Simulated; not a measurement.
# SrTiO3 (001), TiO2 faces on Al(100): work function and capacitance, part 4 of 5

Aim: how a film of SrTiO3 (001), TiO2 faces changes the work function of Al(100), and how thick it looks to a field.

Plane-wave DFT, PBE-D3(BJ), built-in PAW.

So far, work function, upper face (eV): step 2 (the bare metal) 4.25; step 3 (16 atoms, units 1) 3.81; step 7 (21 atoms, units 2) 4.03.

## Step 9: Atoms held, 21 atoms, units 2, field -0.1 V/Å

Input file input.yaml:

```yaml
crystal:
  lattice:
    - [3.905, 0.0, 0.0]
    - [0.0, 3.905, 0.0]
    - [0.0, 0.0, 34.0648006161]
  atoms:
    - { symbol: Al, position: [0.0, 0.5, 0.264202339] }
    - { symbol: Al, position: [0.5, 0.0, 0.264202339] }
    - { symbol: Al, position: [0.0, 0.0, 0.3254072632] }
    - { symbol: Al, position: [0.5, 0.5, 0.3254072632] }
    - { symbol: Al, position: [0.0, 0.5, 0.3881284812] }
    - { symbol: Al, position: [0.5, 0.0, 0.3851226237] }
    - { symbol: Al, position: [0.0, 0.0, 0.4470769113] }
    - { symbol: Al, position: [0.5, 0.5, 0.4470769113] }
    - { symbol: Ti, position: [0.5, 0.0, 0.5075119056] }
    - { symbol: O, position: [0.0, 0.0, 0.5041086615] }
    - { symbol: O, position: [0.5, 0.5, 0.5041086615] }
    - { symbol: Sr, position: [0.0, 0.5, 0.5664469307] }
    - { symbol: O, position: [0.5, 0.0, 0.563323337] }
    - { symbol: Ti, position: [0.5, 0.0, 0.6215621863] }
    - { symbol: O, position: [0.0, 0.0, 0.6207211336] }
    - { symbol: O, position: [0.5, 0.5, 0.6207211336] }
    - { symbol: Sr, position: [0.0, 0.5, 0.6835728188] }
    - { symbol: O, position: [0.5, 0.0, 0.6794262649] }
    - { symbol: Ti, position: [0.5, 0.0, 0.7337984297] }
    - { symbol: O, position: [0.0, 0.0, 0.7363576514] }
    - { symbol: O, position: [0.5, 0.5, 0.7363576514] }
kpoints:
  mp_grid: { grid: [10, 10, 1] }
hamiltonian:
  xc: pbe
  dispersion: d3bj
scf:
  occupations: { method: fermi_dirac, width: 0.1 }
  convergence: { dr2_threshold: 1.0e-10 }
efield:
  axis: 3
  dipole_correction: true
  ramp_position: 0.97
  ramp_width: 0.06
  amplitude: -0.1
output:
  write_potential: true
  write_density: true
  volumetric_format: npy
```

Started as:

```console
$ dft run input.yaml --threads 4 --pin off --max-ram 8192MiB --backend cpu --events-out ev --progress --plain --runs-dir out
```

Numbers of over 12 decimals in the logs are rounded to 6 here.

The log of the run:

```text
[...]
Crystal: 21 atoms, lattice volume = 519.455 Å³
Basis set: ecut = 420 eV, 10257 PW (Γ)
Bands: 85, of which v1, the nominal top of the filled ones, is band 64 counted from 1 (63 counted from 0)
Symmetry: 8 space group operations
[...]
k-points: 21 of 100
[...]
k-point 0: bands = [... 60 lower, 2.4396, 2.8651, 2.9227, 3.4480, 3.4480, 3.5111, 3.6137, 3.8677, ... 17 higher]
  k-point 1: bands = [... 60 lower, 2.5170, 2.9553, 3.1822, 3.4721, 3.7118, 3.7889, 3.8175, 4.0816, ... 17 higher]
  k-point 2: bands = [... 60 lower, 2.5933, 2.7470, 3.2232, 3.5500, 3.9756, 4.1001, 4.2343, 4.3065, ... 17 higher]
  k-point 20: bands = [... 60 lower, 1.2475, 1.2475, 1.4667, 2.2843, 2.9741, 3.5986, 4.2246, 4.2246, ... 17 higher]
[key lines of the parts left out:]
SCF converged after 23 iterations
Free energy (F): -23450.472692 eV
Fermi energy:    3.570114 eV
Dipole field:    D = -0.044523 V/Å  (p = -0.127813 e·Å, saw-weighted, corrected)
```

The job ended after 2.3 min (4 threads of Intel Xeon at 2.50GHz (Skylake/Cascade Lake), shared host; peak memory 1.9 GiB; 8.4 min of CPU time).

The dipole is -0.128 e·Å.

## Step 10: Response with the atoms held, 21 atoms, units 2

This step: plane-wave DFT, PBE-D3(BJ), built-in PAW; a film on a metal in a field, atoms held.

This step gave:

* equivalent conductor thickness p/(ε₀AE): 18.29 Å
* distance between the outer atoms: 16.08 Å
* vacuum-equivalent thickness: -0.5278 Å
* film thickness: 9.854 Å

Local field over the applied field, running mean. From the potentials at -0.1 and 0.1 V/Å; running mean over 2.085 and then 3.905 Å. Local field over applied field against z:

z (Å), local field over applied field and a bar from the least value:
```
        5      0.946 #############################
        6      0.809 #########################
        7      0.584 ##################
        8      0.337 ##########
        9      0.132 ####
       10      0.023 #
       11      0.000 
       12      0.000 
       13      0.000 
       14      0.001 
       15      0.001 
       16      0.003 
       17      0.005 
       18      0.007 
       19      0.011 
       20      0.029 #
       21      0.053 ##
       22      0.075 ##
       23      0.097 ###
       24      0.157 #####
       25      0.303 #########
       26      0.517 ################
       27      0.740 #######################
       28      0.909 ############################
       29      0.982 ##############################
```

Electrons, planar mean, per unit field. Table of induced electron density by z:

z (Å), induced electron density (e/Å³ per V/Å) and a bar from the least value:
```
      4.5    0.00003 ###############
      5.0    0.00008 ################
      5.5    0.00020 ################
      6.0    0.00048 #################
      6.5    0.00109 ####################
      7.0    0.00223 #########################
      7.5    0.00348 ##############################
      8.0    0.00325 #############################
      8.5    0.00075 ##################
      9.0   -0.00074 ############
      9.5   -0.00003 ###############
     10.0    0.00039 #################
     10.5   -0.00010 ###############
     11.0   -0.00025 ##############
     11.5    0.00010 ################
     12.0    0.00015 ################
     12.5   -0.00007 ###############
     13.0   -0.00003 ###############
     13.5    0.00005 ################
     14.0   -0.00004 ###############
     14.5   -0.00009 ###############
     15.0    0.00002 ###############
     15.5    0.00007 ################
     16.0    0.00004 ###############
     16.5   -0.00002 ###############
     17.0   -0.00008 ###############
     17.5    0.00001 ###############
     18.0   -0.00014 ###############
     18.5    0.00001 ###############
     19.0    0.00005 ###############
     19.5    0.00008 ################
     20.0    0.00000 ###############
     20.5   -0.00009 ###############
     21.0   -0.00027 ##############
     21.5   -0.00090 ###########
     22.0   -0.00057 #############
     22.5    0.00063 ##################
     23.0    0.00030 #################
     23.5   -0.00001 ###############
     24.0   -0.00020 ##############
     24.5    0.00015 ################
     25.0   -0.00067 ############
     25.5   -0.00247 #####
     26.0   -0.00361 
     26.5   -0.00212 ######
     27.0   -0.00092 ###########
     27.5   -0.00035 ##############
     28.0   -0.00012 ###############
     28.5   -0.00004 ###############
     29.0   -0.00001 ###############
     29.5    0.00000 ###############
```

From the metal's top layer to the film's top atom it is 9.9 Å, gap included. Seen from far outside, the potential is that of a bare conductor whose surface lies 0.53 Å over the top atom: the vacuum-equivalent thickness, -0.53 Å.

## Step 11: Film on the metal, relaxed, 26 atoms, units 3

This step: plane-wave DFT, PBE-D3(BJ), built-in PAW.

System of this step: 3 units of SrTiO3 (001), TiO2 faces on Al(100). The cell holds 26 atoms: 8 Al, 4 Ti, 11 O and 3 Sr. Its edges and angles: a = 3.905 Å, b = 3.905 Å, c = 37.970 Å, α = 90.0°, β = 90.0°, γ = 90.0°. Regions: metal, 8 atoms (8 Al); film, 18 atoms (4 Ti, 11 O and 3 Sr). Vacuum lies along c.

The next thickness, treated alike, to see whether the work function has settled and what the added layers screen.

Input file input.yaml:

```yaml
crystal:
  lattice:
    - [3.905, 0.0, 0.0]
    - [0.0, 3.905, 0.0]
    - [0.0, 0.0, 37.9698006161]
  atoms:
    - { symbol: Al, position: [0.0, 0.5, 0.2370304783] }
    - { symbol: Al, position: [0.5, 0.0, 0.2370304783] }
    - { symbol: Al, position: [0.0, 0.0, 0.2919407887] }
    - { symbol: Al, position: [0.5, 0.5, 0.2919407887] }
    - { symbol: Al, position: [0.0, 0.5, 0.3468510991] }
    - { symbol: Al, position: [0.5, 0.0, 0.3468510991] }
    - { symbol: Al, position: [0.0, 0.0, 0.4017614096] }
    - { symbol: Al, position: [0.5, 0.5, 0.4017614096] }
    - { symbol: Ti, position: [0.5, 0.0, 0.4544348492] }
    - { symbol: O, position: [0.0, 0.0, 0.4544348492] }
    - { symbol: O, position: [0.5, 0.5, 0.4544348492] }
    - { symbol: Sr, position: [0.0, 0.5, 0.5058572946] }
    - { symbol: O, position: [0.5, 0.0, 0.5058572946] }
    - { symbol: Ti, position: [0.5, 0.0, 0.55727974] }
    - { symbol: O, position: [0.0, 0.0, 0.55727974] }
    - { symbol: O, position: [0.5, 0.5, 0.55727974] }
    - { symbol: Sr, position: [0.0, 0.5, 0.6087021854] }
    - { symbol: O, position: [0.5, 0.0, 0.6087021854] }
    - { symbol: Ti, position: [0.5, 0.0, 0.6601246309] }
    - { symbol: O, position: [0.0, 0.0, 0.6601246309] }
    - { symbol: O, position: [0.5, 0.5, 0.6601246309] }
    - { symbol: Sr, position: [0.0, 0.5, 0.7115470763] }
    - { symbol: O, position: [0.5, 0.0, 0.7115470763] }
    - { symbol: Ti, position: [0.5, 0.0, 0.7629695217] }
    - { symbol: O, position: [0.0, 0.0, 0.7629695217] }
    - { symbol: O, position: [0.5, 0.5, 0.7629695217] }
kpoints:
  mp_grid: { grid: [10, 10, 1] }
hamiltonian:
  xc: pbe
  dispersion: d3bj
scf:
  occupations: { method: fermi_dirac, width: 0.1 }
  convergence: { dr2_threshold: 1.0e-09 }
efield:
  axis: 3
  dipole_correction: true
  ramp_position: 0.97
  ramp_width: 0.06
relax:
  f_tol: 0.01
  max_steps: 90
  constraints: [{ sites: [0, 1, 2, 3] }]
output:
  write_potential: true
  write_density: true
  volumetric_format: npy
```

The log of the run:

```text
[...]
Crystal: 26 atoms, lattice volume = 579.002 Å³
Basis set: ecut = 420 eV, 11407 PW (Γ), exchange–correlation on 54×54×512 points (8 copies of the dense FFT grid, shifted against one another)
Bands: 110, of which v1, the nominal top of the filled ones, is band 84 counted from 1 (83 counted from 0)
Symmetry: 8 space group operations
[...]
- { symbol: O, position: [1.7767382856041755e-18, 0, 0.661065] }
    - { symbol: O, position: [0.500000, 0.500000, 0.661065] }
    - { symbol: Sr, position: [1.0131603180774457e-17, 0.500000, 0.716910] }
    - { symbol: O, position: [0.500000, 0, 0.713399] }
    - { symbol: Ti, position: [0.500000, 0, 0.762136] }
    - { symbol: O, position: [2.8258551678685222e-18, 0, 0.764465] }
    - { symbol: O, position: [0.500000, 0.500000, 0.764465] }
[key lines of the parts left out:]
SCF converged after 10 iterations
Free energy (F): -31206.277977 eV
Fermi energy:    4.409036 eV
Dipole field:    D = 0.006249 V/Å  (p = 0.019996 e·Å, saw-weighted, corrected)
Work function:   Φ+ = 4.1051 eV   Φ− = 4.3424 eV
```

It took 15 min on 4 threads; peak memory 2.2 GiB.

The steps of the relaxation:

| step | energy less that of the first step (eV) | largest force component (eV/Å) |
| --- | --- | --- |
| 1 | 0.0000 | 1.9533 |
| 2 | -0.1327 | 1.8078 |
| 3 | 0.0652 | 4.7496 |
| 4 | -0.2274 | 0.3222 |
| 5 | -0.2262 | 0.4102 |
| 6 | -0.2450 | 0.1737 |
| 7 | -0.2428 | 0.2872 |
| 8 | -0.2502 | 0.0572 |
| 9 | -0.2508 | 0.0411 |
| 10 | -0.2509 | 0.0105 |
| 11 | -0.2509 | 0.0057 |

Relaxation steps 3, 5, 7 were tried and not accepted.

Forces are held to the 8 operations that the run works with; a distortion that breaks them can't arise in this run.

The atoms that moved most (Å):

| atom | dx | dy | dz | length |
| --- | --- | --- | --- | --- |
| Sr22 | 0.000 | 0.000 | 0.204 | 0.204 |
| Sr17 | 0.000 | 0.000 | 0.109 | 0.109 |
| Sr12 | 0.000 | 0.000 | 0.105 | 0.105 |
| O10 | 0.000 | 0.000 | -0.091 | 0.091 |
| O11 | 0.000 | 0.000 | -0.091 | 0.091 |
| Ti14 | 0.000 | 0.000 | 0.072 | 0.072 |
| O23 | 0.000 | 0.000 | 0.070 | 0.070 |
| Ti9 | 0.000 | 0.000 | 0.059 | 0.059 |

Running mean over 2.085 and then 3.905 Å of the planar mean; the ramp of the sawtooth is left out. Electron's electrostatic potential energy less the Fermi level against z:

| z (Å) | electron's electrostatic potential energy less the Fermi level (eV) |
| --- | --- |
| 4 | 4.34 |
| 5 | 4.26 |
| 6 | 3.61 |
| 7 | 1.80 |
| 8 | -0.510 |
| 9 | -2.77 |
| 10 | -4.37 |
| 11 | -4.81 |
| 12 | -4.87 |
| 13 | -4.91 |
| 14 | -4.94 |
| 15 | -5.37 |
| 16 | -5.91 |
| 17 | -6.81 |
| 18 | -7.90 |
| 19 | -8.37 |
| 20 | -8.37 |
| 21 | -8.32 |
| 22 | -8.26 |
| 23 | -8.22 |
| 24 | -8.09 |
| 25 | -7.92 |
| 26 | -7.95 |
| 27 | -7.98 |
| 28 | -7.28 |
| 29 | -4.70 |
| 30 | -1.28 |
| 31 | 1.73 |
| 32 | 3.66 |
| 33 | 4.09 |
| 34 | 4.10 |

The relaxation took 11 steps and lowered the energy by 0.25 eV; the largest force on the free atoms ends at 0.0057 eV/Å.

By hand: a sheet of dipoles makes a step −p/(ε₀A) in the electron's potential. With e/ε₀ = 180.95 V·Å, p = 0.02000 e·Å and A = 15.25 Å², that is −180.95 × (0.02000) / 15.25 = -0.237 eV, and the two vacuum levels of the run differ by -0.237 eV.

The work function is now 4.11 eV, -0.14 eV from the bare metal.

## Step 12: Atoms held, 26 atoms, units 3, field 0.1 V/Å

Input file input.yaml:

```yaml
crystal:
  lattice:
    - [3.905, 0.0, 0.0]
    - [0.0, 3.905, 0.0]
    - [0.0, 0.0, 37.9698006161]
  atoms:
    - { symbol: Al, position: [0.0, 0.5, 0.2370304783] }
    - { symbol: Al, position: [0.5, 0.0, 0.2370304783] }
    - { symbol: Al, position: [0.0, 0.0, 0.2919407887] }
    - { symbol: Al, position: [0.5, 0.5, 0.2919407887] }
    - { symbol: Al, position: [0.0, 0.5, 0.3482469727] }
    - { symbol: Al, position: [0.5, 0.0, 0.3455726689] }
    - { symbol: Al, position: [0.0, 0.0, 0.4009562593] }
    - { symbol: Al, position: [0.5, 0.5, 0.4009562593] }
    - { symbol: Ti, position: [0.5, 0.0, 0.455985266] }
    - { symbol: O, position: [0.0, 0.0, 0.4520355961] }
    - { symbol: O, position: [0.5, 0.5, 0.4520355961] }
    - { symbol: Sr, position: [0.0, 0.5, 0.5086176541] }
    - { symbol: O, position: [0.5, 0.0, 0.5053807883] }
    - { symbol: Ti, position: [0.5, 0.0, 0.5591679803] }
    - { symbol: O, position: [0.0, 0.0, 0.5570948255] }
    - { symbol: O, position: [0.5, 0.5, 0.5570948255] }
    - { symbol: Sr, position: [0.0, 0.5, 0.6115813505] }
    - { symbol: O, position: [0.5, 0.0, 0.6095162076] }
    - { symbol: Ti, position: [0.5, 0.0, 0.6614030088] }
    - { symbol: O, position: [0.0, 0.0, 0.661065129] }
    - { symbol: O, position: [0.5, 0.5, 0.661065129] }
    - { symbol: Sr, position: [0.0, 0.5, 0.7169101358] }
    - { symbol: O, position: [0.5, 0.0, 0.7133989667] }
    - { symbol: Ti, position: [0.5, 0.0, 0.7621360184] }
    - { symbol: O, position: [0.0, 0.0, 0.7644653589] }
    - { symbol: O, position: [0.5, 0.5, 0.7644653589] }
kpoints:
  mp_grid: { grid: [10, 10, 1] }
hamiltonian:
  xc: pbe
  dispersion: d3bj
scf:
  occupations: { method: fermi_dirac, width: 0.1 }
  convergence: { dr2_threshold: 1.0e-10 }
efield:
  axis: 3
  dipole_correction: true
  ramp_position: 0.97
  ramp_width: 0.06
  amplitude: 0.1
output:
  write_potential: true
  write_density: true
  volumetric_format: npy
```

The log of the run:

```text
[...]
Crystal: 26 atoms, lattice volume = 579.002 Å³
Basis set: ecut = 420 eV, 11407 PW (Γ)
Bands: 110, of which v1, the nominal top of the filled ones, is band 84 counted from 1 (83 counted from 0)
Symmetry: 8 space group operations
[...]
k-points: 21 of 100
[...]
k-point 0: bands = [... 80 lower, 3.2678, 3.6737, 3.7268, 4.2524, 4.2999, 4.2999, 4.3406, 4.4341, ... 22 higher]
  k-point 1: bands = [... 80 lower, 3.3468, 3.7676, 4.0270, 4.3175, 4.4495, 4.5468, 4.5737, 4.6450, ... 22 higher]
  k-point 2: bands = [... 80 lower, 3.4094, 3.5836, 4.0297, 4.3787, 4.7571, 4.7863, 4.9384, 5.0421, ... 22 higher]
  k-point 20: bands = [... 80 lower, 2.0887, 2.1340, 2.3970, 3.2698, 3.7752, 4.3975, 5.0386, 5.0386, ... 22 higher]
[key lines of the parts left out:]
SCF converged after 24 iterations
Free energy (F): -31206.289611 eV
Fermi energy:    4.380794 eV
Dipole field:    D = 0.064670 V/Å  (p = 0.206930 e·Å, saw-weighted, corrected)
```

It took 3.1 min on 4 threads; peak memory 2.5 GiB.

The dipole is 0.207 e·Å.

## Step 13: Atoms held, 26 atoms, units 3, field -0.1 V/Å

Changes to input.yaml since step 12:

```diff
@@ -45,3 +45,3 @@
   ramp_width: 0.06
-  amplitude: 0.1
+  amplitude: -0.1
 output:
```

The log of the run:

```text
[...]
Crystal: 26 atoms, lattice volume = 579.002 Å³
Basis set: ecut = 420 eV, 11407 PW (Γ)
Bands: 110, of which v1, the nominal top of the filled ones, is band 84 counted from 1 (83 counted from 0)
Symmetry: 8 space group operations
[...]
k-points: 21 of 100
[...]
k-point 0: bands = [... 80 lower, 3.3234, 3.7297, 3.7821, 4.3077, 4.3477, 4.3477, 4.3952, 4.4850, ... 22 higher]
  k-point 1: bands = [... 80 lower, 3.4025, 3.8234, 4.0831, 4.3653, 4.5037, 4.6020, 4.6182, 4.6953, ... 22 higher]
  k-point 2: bands = [... 80 lower, 3.4755, 3.6392, 4.0858, 4.4251, 4.7976, 4.8419, 4.9904, 5.0984, ... 22 higher]
  k-point 20: bands = [... 80 lower, 2.1260, 2.1894, 2.4375, 3.2271, 3.8356, 4.4617, 5.1000, 5.1000, ... 22 higher]
[key lines of the parts left out:]
SCF converged after 23 iterations
Free energy (F): -31206.285617 eV
Fermi energy:    4.435820 eV
Dipole field:    D = -0.052213 V/Å  (p = -0.167069 e·Å, saw-weighted, corrected)
```

It took 3.6 min on 4 threads; peak memory 2.4 GiB; 13 min of CPU time.

The dipole is -0.167 e·Å.

## Step 14: Response with the atoms held, 26 atoms, units 3

This step: plane-wave DFT, PBE-D3(BJ), built-in PAW; a film on a metal in a field, atoms held.

Local field over the applied field, running mean. From the potentials at -0.1 and 0.1 V/Å; running mean over 2.085 and then 3.905 Å. Local field over applied field against z:

| z (Å) | local field over applied field |
| --- | --- |
| 5 | 0.945 |
| 6 | 0.809 |
| 7 | 0.583 |
| 8 | 0.337 |
| 9 | 0.132 |
| 10 | 0.0229 |
| 11 | 0 |
| 12 | 4.5e-4 |
| 13 | 2.7e-4 |
| 14 | 6.7e-4 |
| 15 | 6.6e-4 |
| 16 | 5.4e-4 |
| 17 | -2.0e-4 |
| 18 | -0.00134 |
| 19 | -0.00151 |
| 20 | 9.5e-4 |
| 21 | 0.00536 |
| 22 | 0.00968 |
| 23 | 0.0165 |
| 24 | 0.0361 |
| 25 | 0.0623 |
| 26 | 0.0847 |
| 27 | 0.108 |
| 28 | 0.169 |
| 29 | 0.318 |
| 30 | 0.532 |
| 31 | 0.752 |
| 32 | 0.915 |
| 33 | 0.984 |

From the metal's top layer to the film's top atom it is 13.8 Å, gap included. Seen from far outside, the potential is that of a bare conductor whose surface lies 0.48 Å over the top atom: the vacuum-equivalent thickness, -0.48 Å.

## Step 15: Work function against thickness

This step: plane-wave DFT, PBE-D3(BJ), built-in PAW; work function against the film's thickness.

The runs are now put side by side.

Work function, upper face against units of the film:

| units of the film | work function, upper face (eV) |
| --- | --- |
| 0.00 | 4.25 |
| 1.00 | 3.81 |
| 2.00 | 4.03 |
| 3.00 | 4.11 |

The dipole along the normal by units of the film:

| units of the film | dipole along the normal (e·Å) |
| --- | --- |
| 0.00 | -2.1e-4 |
| 1.00 | 0.0439 |
| 2.00 | 0.0264 |
| 3.00 | 0.0200 |

## Step 16: Capacitance series, atoms held

This step: plane-wave DFT, PBE-D3(BJ), built-in PAW; capacitance of a film on a metal against thickness, atoms held.

Films in series add their inverse capacitances, so the voltage drop grows with thickness at the rate 1/ε.

This step gave:

| Property | Result |
| --- | --- |
| slope | 0.02393 |
| ε of the interior | 41.79 |
| intercept of the fit | -0.7959 Å |

Vacuum-equivalent thickness against film thickness:

| film thickness (Å) | vacuum-equivalent thickness (Å) |
| --- | --- |
| 5.90 | -0.671 |
| 9.85 | -0.528 |
| 13.80 | -0.482 |

By hand, from the thinnest and the thickest film: slope = (-0.482 − (-0.671)) / (13.802 − 5.902) = 0.024, so ε = 1/0.024 = 41.8. With the atoms held, so large a value is no dielectric constant: the film conducts in part.

(Part 4 of 5 ends here.)

[Logs are printed without paths, hosts, clocks, repeated set-up lines and the standing remarks that a program may print on its own settings, such as how far it seeks lower states.]

[Hosts, paths, dates, database ids (printed as entryN), source tags and the programs' standing remarks are cut or masked in the printed files.]

[Maps of the electrostatic potential energy from the program leave out the sawtooth potential of an applied field or a dipole correction, so their vacuum need not be flat; planar profiles and work functions include it.]
